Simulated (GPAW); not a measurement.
Consider zinc-blende (ZnSe)1-x(BeSe)x, x = 0.125.

```xyz
16
Lattice="0.0000 5.6019 5.6019 5.6019 0.0000 5.6019 5.6019 5.6019 0.0000" Properties=species:S:1:pos:R:3 pbc="T T T"
Zn    5.6015    5.6067    0.0166
Se    1.4797    1.4855    1.3214
Be    8.4028    2.8080    5.6013
Se    4.1251    4.1255    1.3261
Zn    8.3885    5.6013    2.7957
Se    4.2014    1.3988    4.1972
Zn    5.6068    2.8101    2.7985
Se    7.0794    4.1243    4.2797
Zn    5.6013    8.3889    2.8062
Se    1.3993    4.2018    4.2068
Zn    2.8185    5.6020    2.8114
Se    4.1260    7.0816    4.2902
Zn    2.8003    2.7958    5.5955
Se    4.1966    4.1925    7.0030
Zn    5.6026    5.5967    5.6006
Se    7.0101    6.9989    7.0035
```

Absorber: atom 2, with 1 Be at 2.29 Å and 3 Zn at 2.47 Å (distorted tetrahedral). Method: GPAW, PBE, excited-electron core hole (neutral cell), 16-atom cell with 7.9 Å between holes, 4×4×4 k points, dipole transitions, Gaussian full width 2.33 eV up to 4 eV, rising linearly to 3.5 eV at 25 eV.

Question: Where do the maxima of the Se K edge fall?

Main maxima up to 28 eV above the zero (height): 6.6 eV (1.46), 14.8 eV (0.90), 22.6 eV (0.90) and 27.0 eV (0.96). A K edge sees empty p states on the absorber. 

The Se K spectrum (energy from the bottom of the conduction band, which holds the excited electron; intensity scaled to a mean of 1 over the first 20 eV):

```csv
E (eV),intensity
-2.0,0.00
-1.4,0.01
-0.8,0.04
-0.2,0.12
0.4,0.30
1.0,0.59
1.6,0.92
2.2,1.17
2.8,1.30
3.4,1.37
4.0,1.43
4.6,1.46
5.2,1.44
5.8,1.44
6.4,1.46
7.0,1.44
7.6,1.36
8.2,1.24
8.8,1.11
9.4,0.97
10.0,0.82
10.6,0.71
11.2,0.67
11.8,0.69
12.4,0.75
13.0,0.82
13.6,0.87
14.2,0.89
14.8,0.90
15.4,0.89
16.0,0.88
16.6,0.87
17.2,0.87
17.8,0.86
18.4,0.85
19.0,0.83
19.6,0.80
20.2,0.80
20.8,0.82
21.4,0.85
22.0,0.88
22.6,0.90
23.2,0.89
23.8,0.87
24.4,0.87
25.0,0.88
25.6,0.91
26.2,0.94
26.8,0.96
27.4,0.95
28.0,0.91
28.6,0.85
```

The script folds with a Gaussian, whereas the core hole's own line is a Lorentzian, so the onset is too steep and the first peak too high.

Measured cost of the runs behind these results (GPAW, PBE, BeZn7Se8, 16 atoms, k-mesh 3×3×3, cutoff 400 eV), all on 4 MPI ranks of Intel Xeon Platinum 8581C at 2.30GHz (Emerald Rapids), shared host:

| run | spectrum's k-mesh | empty bands | core hole | wall time |
| --- | --- | --- | --- | --- |
| SCF | – | – | – | 43 s |
| core-level spectrum | 4×4×4 | 180 | XCH | 3.6 min |

[Banner, clock and machine lines of the logs are left out without a mark of their own.]

[Logs are printed without paths, hosts, clocks, repeated set-up lines and the standing remarks that a program may print on its own settings, such as how far it seeks lower states.]

[Hosts, paths, dates, database ids (printed as entryN), source tags and the programs' standing remarks are cut or masked in the printed files.]

[Lists of maxima count a maximum above −3 eV only where it reaches 4 % of the highest in the window and stands out from its surroundings by 2 % of it (1.5 % where it reaches 55 %); shoulders and weaker maxima are passed over, and of the rest the first, up to two pre-edge ones and the few strongest are named.]
